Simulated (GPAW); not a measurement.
**A Zn chain with an H atom on top of one atom: converging a transmission**

Wanted: a convergence study of zero-bias transport through a Zn chain with an H atom on top of one atom, with run times.

Method: GPAW LCAO, PAW setups; Landauer transmission from Green's functions with principal layers (ASE), zero bias, in GPAW 26.7.0.

### Step 1. Set-up

The cell holds 14 atoms: 13 Zn and 1 H. Cell: a = 9.000 Å, b = 9.000 Å, c = 33.800 Å, α = 90.0°, β = 90.0°, γ = 90.0°. Regions: left lead, 6 atoms (6 Zn); channel, 2 atoms (1 Zn and 1 H); right lead, 6 atoms (6 Zn). Vacuum lies along a and b. The structure is stacked along c, and the current runs across the ab planes.

### Step 2. Base settings

All settings start at ordinary values; they are then varied in turn, with meshes following the cell where its length changes.

run.py

```python
import json
import numpy as np
from ase import Atoms
from ase.transport.calculators import TransportCalculator
from gpaw import GPAW, FermiDirac
from gpaw.lcao.tools import get_lcao_hamiltonian
from scipy.linalg import eigh

# The junction with lead layers at both ends, along the third cell vector
device = Atoms(
    ['Zn', 'Zn', 'Zn', 'Zn', 'Zn', 'Zn', 'Zn', 'H', 'Zn', 'Zn', 'Zn', 'Zn', 'Zn', 'Zn'],
    positions=[
        [4.50000, 4.50000, 1.30000],
        [4.50000, 4.50000, 3.90000],
        [4.50000, 4.50000, 6.50000],
        [4.50000, 4.50000, 9.10000],
        [4.50000, 4.50000, 11.70000],
        [4.50000, 4.50000, 14.30000],
        [4.50000, 4.50000, 16.90000],
        [5.91050, 4.50000, 16.90000],
        [4.50000, 4.50000, 19.50000],
        [4.50000, 4.50000, 22.10000],
        [4.50000, 4.50000, 24.70000],
        [4.50000, 4.50000, 27.30000],
        [4.50000, 4.50000, 29.90000],
        [4.50000, 4.50000, 32.50000]],
    cell=[[9.0, 0.0, 0.0], [0.0, 9.0, 0.0], [0.0, 0.0, 33.8]],
    pbc=True)

# One principal layer of the lead: the first 4 atoms of the device
lead = Atoms(
    ['Zn', 'Zn', 'Zn', 'Zn'],
    positions=[
        [4.50000, 4.50000, 1.30000],
        [4.50000, 4.50000, 3.90000],
        [4.50000, 4.50000, 6.50000],
        [4.50000, 4.50000, 9.10000]],
    cell=[[9.0, 0.0, 0.0], [0.0, 9.0, 0.0], [0.0, 0.0, 10.4]],
    pbc=True)

settings = dict(mode='lcao', basis='dzp', xc='PBE', h=0.2,
                occupations=FermiDirac(0.1), maxiter=250,
                mixer=dict(beta=0.1, nmaxold=8, weight=100.0),
                convergence=dict(density=0.0001))
energies = np.arange(-3, 3 + 1e-9, 0.075)
eta = 0.0001
n1, n2 = 1, 1
# k and -k transmit alike, so half of the mesh across the current serves
mesh = [(i, j) for i in range(n1) for j in range(n2) if (i, j) <= (-i % n1, -j % n2)]
weights = np.array([1 if (i, j) == (-i % n1, -j % n2) else 2 for i, j in mesh]) / (n1 * n2)

# [... helper functions left out ...]
fermi_lead = ground_state(lead, (1, 1, 11), 'lead.txt')
fermi_device = ground_state(device, (1, 1, 3), 'device.txt')
# [... loop over the mesh left out, but for ...]
        # Shift the lead onto the potential of the device's first layer
        shift = ((H[:, 0, 0] - H0[:, 0, 0]) / S0[0, 0]).real.mean()
# [...]
kT = 8.617333e-5 * 500
bias = [0.1, 0.2, 0.5, 1.0, 1.5, 2.0]
# [... integrals and printing left out ...]
```

Launch:

```sh
OMP_NUM_THREADS=1 OPENBLAS_NUM_THREADS=2 python run.py
```

Log:

```text
basis functions: device 278, principal layer 84
Fermi level: lead -1.7964 eV, device -2.0205 eV; lead shifted by -0.0309 eV
largest coupling past the next layer 2.45e-07 eV, largest misfit of the first layer 0.043 eV
  E-E_F (eV)   T (one spin)  [channel counts left out]
    -3.000    6.1969e-01
    -2.925    6.2715e-01
    -2.850    6.3370e-01
    -2.775    6.3939e-01
    -2.700    6.4424e-01
    -2.625    6.4827e-01
    -2.550    6.5151e-01
    -2.475    6.5396e-01
    -2.400    6.5560e-01
    -2.325    6.5641e-01
    -2.250    6.5636e-01
    -2.175    6.5538e-01
    -2.100    6.5342e-01
    -2.025    6.5039e-01
    -1.950    6.4622e-01
    -1.875    6.4080e-01
[...]
2.475    2.2390e+00
     2.550    2.2474e+00
     2.625    2.2558e+00
     2.700    2.2641e+00
     2.775    2.2721e+00
     2.850    2.2797e+00
     2.925    2.2865e+00
     3.000    2.2924e+00
conductance at 500 K: 0.75076 G0 a cell; thermopower 23.8 uV/K
current from the zero-bias T(E) at 0.1 V: 5.6276 uA
current from the zero-bias T(E) at 0.2 V: 10.257 uA
current from the zero-bias T(E) at 0.5 V: 16.682 uA
current from the zero-bias T(E) at 1.0 V: 18.366 uA
current from the zero-bias T(E) at 1.5 V: 25.075 uA
current from the zero-bias T(E) at 2.0 V: 51.189 uA
```

It took 54 s on 2 threads of Intel Xeon Platinum 8488C (Sapphire Rapids), shared host; peak memory 1.2 GiB.

Numbers from this step:

```yaml
conductance: 0.7508 G₀
largest_coupling_past_the_next_principal_layer: 2.45e-7 eV
largest_misfit_of_the_first_principal_layer: 0.04303 eV
shift_that_aligns_the_lead: -0.03090 eV
basis_functions_of_the_junction: 278
basis_functions_of_a_principal_layer: 84
transmission_at_the_fermi_level_one_spin: 0.9959
```

One spin. Transmission, zone mean against energy, zero at the Fermi level:

energy (eV), transmission, zone mean and a bar:
```
  -3.0000       0.62 ########
  -2.7750       0.64 ########
  -2.4750       0.65 #########
  -2.2500       0.66 #########
  -2.0250       0.65 ########
  -1.7250       0.63 ########
  -1.5000       0.59 ########
  -1.2750       0.54 #######
  -0.9750       0.42 #####
  -0.7500       0.28 ####
  -0.5250       0.08 #
  -0.2250       0.23 ###
   0.0000       1.00 #############
   0.2250       0.00 
   0.5250       0.03 
   0.7500       0.62 ########
   0.9750       1.30 #################
   1.2750       1.82 ########################
   1.5000       2.02 ##########################
   1.7250       2.12 ############################
   2.0250       2.18 #############################
   2.2500       2.21 #############################
   2.4750       2.24 #############################
   2.7750       2.27 ##############################
   3.0000       2.29 ##############################
```

Not self-consistent under bias; the bias window is split evenly. Current through one cell, from the zero-bias transmission against bias:

```
bias (V)  current through one cell, from the zero-bias transmission (μA)
   0.100                                                            5.63
   0.200                                                            10.3
   0.500                                                            16.7
   1.000                                                            18.4
   1.500                                                            25.1
   2.000                                                            51.2
```

At 0.15 eV T drops to or jumps from 5.6e-4 where the lead's channel count changes: a band edge of the lead lies in the thermal window, and enters the average. Couplings past the next layer reach 2.4e-7 eV, small enough to drop; the matrix elements of the cell's first layer differ from the bulk lead's by up to 0.043 eV. That layer keeps its own values in the calculation, and only beyond it is the lead taken as perfect. The Fermi levels of lead and junction count from different zeros of potential, one for each periodic cell; with both set to zero, the small remaining shift is what aligns them. By hand: G = 0.7508 × 77.48 μS = 58.2 μS, a resistance of 17.2 kΩ; at 0.1 V a linear junction would pass 5.82 μA, and the integral over the bias window gives 5.63 μA.

### Step 3. K-points along the lead: lead_nz = 2

The lead's own mesh along the current sets its density and potential; where the lead is aligned to the junction's end layer, a rigid shift drops out.

Edit run.py of step 2 so:

```diff
@@ -52,3 +52,3 @@
 # [... helper functions left out ...]
-fermi_lead = ground_state(lead, (1, 1, 11), 'lead.txt')
+fermi_lead = ground_state(lead, (1, 1, 2), 'lead.txt')
 fermi_device = ground_state(device, (1, 1, 3), 'device.txt')
```

Log:

```text
basis functions: device 278, principal layer 84
Fermi level: lead -1.8011 eV, device -2.0205 eV; lead shifted by 0.1015 eV
largest coupling past the next layer 2.46e-07 eV, largest misfit of the first layer 0.079 eV
  E-E_F (eV)   T (one spin)  [channel counts left out]
    -3.000    6.1900e-01
    -2.925    6.2690e-01
    -2.850    6.3389e-01
    -2.775    6.3997e-01
    -2.700    6.4513e-01
    -2.625    6.4937e-01
    -2.550    6.5268e-01
    -2.475    6.5506e-01
    -2.400    6.5652e-01
    -2.325    6.5704e-01
    -2.250    6.5661e-01
    -2.175    6.5522e-01
    -2.100    6.5283e-01
    -2.025    6.4942e-01
    -1.950    6.4492e-01
    -1.875    6.3929e-01
[...]
2.475    2.2500e+00
     2.550    2.2555e+00
     2.625    2.2595e+00
     2.700    2.2623e+00
     2.775    2.2645e+00
     2.850    2.2667e+00
     2.925    2.2694e+00
     3.000    2.2733e+00
conductance at 500 K: 0.71526 G0 a cell; thermopower 30.96 uV/K
current from the zero-bias T(E) at 0.1 V: 5.3563 uA
current from the zero-bias T(E) at 0.2 V: 9.7534 uA
current from the zero-bias T(E) at 0.5 V: 15.936 uA
current from the zero-bias T(E) at 1.0 V: 17.583 uA
current from the zero-bias T(E) at 1.5 V: 24.336 uA
current from the zero-bias T(E) at 2.0 V: 50.289 uA
```

It took 50 s on 2 threads; peak memory 1.2 GiB.

Numbers from this step:

| Item | Value |
| --- | --- |
| conductance | 0.7153 G₀ |
| largest coupling past the next principal layer | 2.46e-7 eV |
| largest misfit of the first principal layer | 0.07904 eV |
| shift that aligns the lead | 0.1015 eV |
| transmission at the Fermi level (one spin) | 0.9985 |

One spin. Transmission, zone mean against energy, zero at the Fermi level:

| energy (eV) | transmission, zone mean |
| --- | --- |
| -3.0000 | 0.619 |
| -2.7750 | 0.640 |
| -2.4750 | 0.655 |
| -2.2500 | 0.657 |
| -2.0250 | 0.649 |
| -1.7250 | 0.624 |
| -1.5000 | 0.591 |
| -1.2750 | 0.539 |
| -0.9750 | 0.423 |
| -0.7500 | 0.279 |
| -0.5250 | 0.0821 |
| -0.2250 | 0.222 |
| 0.0000 | 0.998 |
| 0.2250 | 0.00762 |
| 0.5250 | 0.0320 |
| 0.7500 | 0.609 |
| 0.9750 | 1.28 |
| 1.2750 | 1.85 |
| 1.5000 | 2.01 |
| 1.7250 | 2.11 |
| 2.0250 | 2.18 |
| 2.2500 | 2.22 |
| 2.4750 | 2.25 |
| 2.7750 | 2.26 |
| 3.0000 | 2.27 |

Not self-consistent under bias; the bias window is split evenly. Current through one cell, from the zero-bias transmission against bias:

```
bias (V)  current through one cell, from the zero-bias transmission (μA)
   0.100                                                            5.36
   0.200                                                            9.75
   0.500                                                            15.9
   1.000                                                            17.6
   1.500                                                            24.3
   2.000                                                            50.3
```

The conductance, 0.715 G₀, lies 4.7 % below that of the base run. At 0.15 eV T drops to or jumps from 9.9e-5 where the lead's channel count changes: a band edge of the lead lies in the thermal window, and enters the average.

### Step 4. Varying the k-points along the lead: lead_nz = 4

Edit run.py of step 3 so:

```diff
@@ -52,3 +52,3 @@
 # [... helper functions left out ...]
-fermi_lead = ground_state(lead, (1, 1, 2), 'lead.txt')
+fermi_lead = ground_state(lead, (1, 1, 4), 'lead.txt')
 fermi_device = ground_state(device, (1, 1, 3), 'device.txt')
```

Log:

```text
basis functions: device 278, principal layer 84
Fermi level: lead -1.7873 eV, device -2.0205 eV; lead shifted by 0.0420 eV
largest coupling past the next layer 2.46e-07 eV, largest misfit of the first layer 0.029 eV
  E-E_F (eV)   T (one spin)  [channel counts left out]
    -3.000    6.1931e-01
    -2.925    6.2701e-01
    -2.850    6.3381e-01
    -2.775    6.3971e-01
    -2.700    6.4473e-01
    -2.625    6.4887e-01
    -2.550    6.5214e-01
    -2.475    6.5454e-01
    -2.400    6.5607e-01
    -2.325    6.5672e-01
    -2.250    6.5646e-01
    -2.175    6.5525e-01
    -2.100    6.5306e-01
    -2.025    6.4984e-01
    -1.950    6.4550e-01
    -1.875    6.3999e-01
[...]
2.475    2.2446e+00
     2.550    2.2518e+00
     2.625    2.2581e+00
     2.700    2.2637e+00
     2.775    2.2688e+00
     2.850    2.2737e+00
     2.925    2.2785e+00
     3.000    2.2835e+00
conductance at 500 K: 0.73807 G0 a cell; thermopower 26.15 uV/K
current from the zero-bias T(E) at 0.1 V: 5.5326 uA
current from the zero-bias T(E) at 0.2 V: 10.09 uA
current from the zero-bias T(E) at 0.5 V: 16.453 uA
current from the zero-bias T(E) at 1.0 V: 18.121 uA
current from the zero-bias T(E) at 1.5 V: 24.853 uA
current from the zero-bias T(E) at 2.0 V: 50.888 uA
```

Wall time 50 s (2 threads); peak memory 1.2 GiB.

Numbers from this step:

| Property | Result |
| --- | --- |
| conductance | 0.7381 G₀ |
| largest misfit of the first principal layer | 0.02888 eV |
| shift that aligns the lead | 0.04202 eV |
| transmission at the Fermi level (one spin) | 0.9980 |

One spin. Transmission, zone mean against energy, zero at the Fermi level:

energy (eV), transmission, zone mean and a bar:
```
    -3.00       0.62 ########
    -2.85       0.63 ########
    -2.70       0.64 ########
    -2.55       0.65 #########
    -2.33       0.66 #########
    -2.17       0.66 #########
    -2.02       0.65 #########
    -1.88       0.64 ########
    -1.73       0.63 ########
    -1.57       0.60 ########
    -1.35       0.56 #######
    -1.20       0.51 #######
    -1.05       0.46 ######
    -0.90       0.38 #####
    -0.75       0.28 ####
    -0.60       0.15 ##
    -0.38       0.00 
    -0.23       0.22 ###
    -0.07       0.83 ###########
     0.00       1.00 #############
     0.07       0.70 #########
     0.23       0.00 
     0.38       0.01 
     0.60       0.05 #
     0.75       0.62 ########
     0.90       1.12 ###############
     1.05       1.45 ###################
     1.20       1.73 #######################
     1.35       1.91 #########################
     1.57       2.06 ###########################
     1.73       2.11 ############################
     1.88       2.15 ############################
     2.02       2.18 #############################
     2.17       2.21 #############################
     2.33       2.23 #############################
     2.55       2.25 ##############################
     2.70       2.26 ##############################
     2.85       2.27 ##############################
     3.00       2.28 ##############################
```

Not self-consistent under bias; the bias window is split evenly. Table of current through one cell, from the zero-bias transmission by bias:

```csv
bias (V),"current through one cell, from the zero-bias transmission (μA)"
0.100,5.53
0.200,10.1
0.500,16.5
1.000,18.1
1.500,24.9
2.000,50.9
```

The conductance, 0.738 G₀, lies 1.7 % below that of the base run. At 0.15 eV T drops to or jumps from 0.00111 where the lead's channel count changes: a band edge of the lead lies in the thermal window, and enters the average.

### Step 5. Varying the k-points along the lead: lead_nz = 8

Edit run.py of step 4 so:

```diff
@@ -52,3 +52,3 @@
 # [... helper functions left out ...]
-fermi_lead = ground_state(lead, (1, 1, 4), 'lead.txt')
+fermi_lead = ground_state(lead, (1, 1, 8), 'lead.txt')
 fermi_device = ground_state(device, (1, 1, 3), 'device.txt')
```

Log:

```text
basis functions: device 278, principal layer 84
Fermi level: lead -1.7950 eV, device -2.0205 eV; lead shifted by -0.0245 eV
largest coupling past the next layer 2.45e-07 eV, largest misfit of the first layer 0.041 eV
  E-E_F (eV)   T (one spin)  [channel counts left out]
    -3.000    6.1964e-01
    -2.925    6.2713e-01
    -2.850    6.3371e-01
[...]
2.925    2.2858e+00
     3.000    2.2917e+00
conductance at 500 K: 0.75043 G0 a cell; thermopower 23.8 uV/K
current from the zero-bias T(E) at 0.1 V: 5.6258 uA
current from the zero-bias T(E) at 0.2 V: 10.257 uA
current from the zero-bias T(E) at 0.5 V: 16.688 uA
current from the zero-bias T(E) at 1.0 V: 18.372 uA
current from the zero-bias T(E) at 1.5 V: 25.083 uA
current from the zero-bias T(E) at 2.0 V: 51.19 uA
```

It took 51 s on 2 threads; peak memory 1.2 GiB.

One spin. Transmission, zone mean against energy, zero at the Fermi level:

```
energy (eV)  transmission, zone mean
      -3.00                    0.620
      -2.85                    0.634
      -2.70                    0.644
      -2.55                    0.652
      -2.33                    0.656
      -2.17                    0.655
      -2.02                    0.650
      -1.88                    0.641
      -1.73                    0.626
      -1.57                    0.604
      -1.35                    0.557
      -1.20                    0.513
      -1.05                    0.455
      -0.90                    0.379
      -0.75                    0.278
      -0.60                    0.152
      -0.38                   1.8e-4
      -0.23                    0.227
      -0.07                    0.829
       0.00                    0.996
       0.07                    0.775
       0.23                  0.00179
       0.38                   0.0114
       0.60                   0.0509
       0.75                    0.618
       0.90                     1.13
       1.05                     1.46
       1.20                     1.71
       1.35                     1.90
       1.57                     2.06
       1.73                     2.12
       1.88                     2.15
       2.02                     2.18
       2.17                     2.20
       2.33                     2.22
       2.55                     2.25
       2.70                     2.26
       2.85                     2.28
       3.00                     2.29
```

The conductance equals that of the base run to 0.2 %. At 0.15 eV T drops to or jumps from 7.9e-4 where the lead's channel count changes: a band edge of the lead lies in the thermal window, and enters the average.

### Step 6. K-points along the lead: lead_nz = 30

Edit run.py of step 5 so:

```diff
@@ -52,3 +52,3 @@
 # [... helper functions left out ...]
-fermi_lead = ground_state(lead, (1, 1, 8), 'lead.txt')
+fermi_lead = ground_state(lead, (1, 1, 30), 'lead.txt')
 fermi_device = ground_state(device, (1, 1, 3), 'device.txt')
```

Log:

```text
basis functions: device 278, principal layer 84
Fermi level: lead -1.7956 eV, device -2.0205 eV; lead shifted by -0.0266 eV
largest coupling past the next layer 2.45e-07 eV, largest misfit of the first layer 0.042 eV
  E-E_F (eV)   T (one spin)  [channel counts left out]
    -3.000    6.1967e-01
    -2.925    6.2714e-01
    -2.850    6.3371e-01
[...]
2.925    2.2861e+00
     3.000    2.2920e+00
conductance at 500 K: 0.75058 G0 a cell; thermopower 23.81 uV/K
current from the zero-bias T(E) at 0.1 V: 5.6266 uA
current from the zero-bias T(E) at 0.2 V: 10.257 uA
current from the zero-bias T(E) at 0.5 V: 16.684 uA
current from the zero-bias T(E) at 1.0 V: 18.368 uA
current from the zero-bias T(E) at 1.5 V: 25.078 uA
current from the zero-bias T(E) at 2.0 V: 51.187 uA
```

It took 57 s on 2 threads; peak memory 1.2 GiB.

One spin. Transmission, zone mean against energy, zero at the Fermi level:

```
energy (eV)  transmission, zone mean
      -3.00                    0.620
      -2.77                    0.639
      -2.55                    0.652
      -2.40                    0.656
      -2.17                    0.655
      -1.95                    0.646
      -1.73                    0.626
      -1.57                    0.604
      -1.35                    0.557
      -1.12                    0.486
      -0.90                    0.379
      -0.75                    0.278
      -0.53                   0.0834
      -0.30                   0.0522
      -0.07                    0.829
       0.00                    0.996
       0.07                    0.778
       0.30                  0.00583
       0.53                   0.0315
       0.75                    0.618
       0.90                     1.13
       1.12                     1.59
       1.35                     1.90
       1.57                     2.06
       1.73                     2.12
       1.95                     2.17
       2.17                     2.20
       2.40                     2.23
       2.55                     2.25
       2.77                     2.27
       3.00                     2.29
```

The conductance equals that of the base run to 0.2 %. At 0.15 eV T drops to or jumps from 6.6e-4 where the lead's channel count changes: a band edge of the lead lies in the thermal window, and enters the average.

### Step 7. Convergence in the k-points along the lead

The runs and the base run on one axis.

This step: convergence of the conductance (GPAW 26.7.0).

The conductance by k-points along the lead:

```
k-points along the lead  conductance (G₀)
                    2.0             0.715
                    4.0             0.738
                    8.0             0.750
                   11.0             0.751
                   30.0             0.751
```

[end of part 1 of 5]

[Logs are printed without paths, hosts, clocks, repeated set-up lines and the standing remarks that a program may print on its own settings, such as how far it seeks lower states.]

[Hosts, paths, dates, database ids (printed as entryN), source tags and the programs' standing remarks are cut or masked in the printed files.]
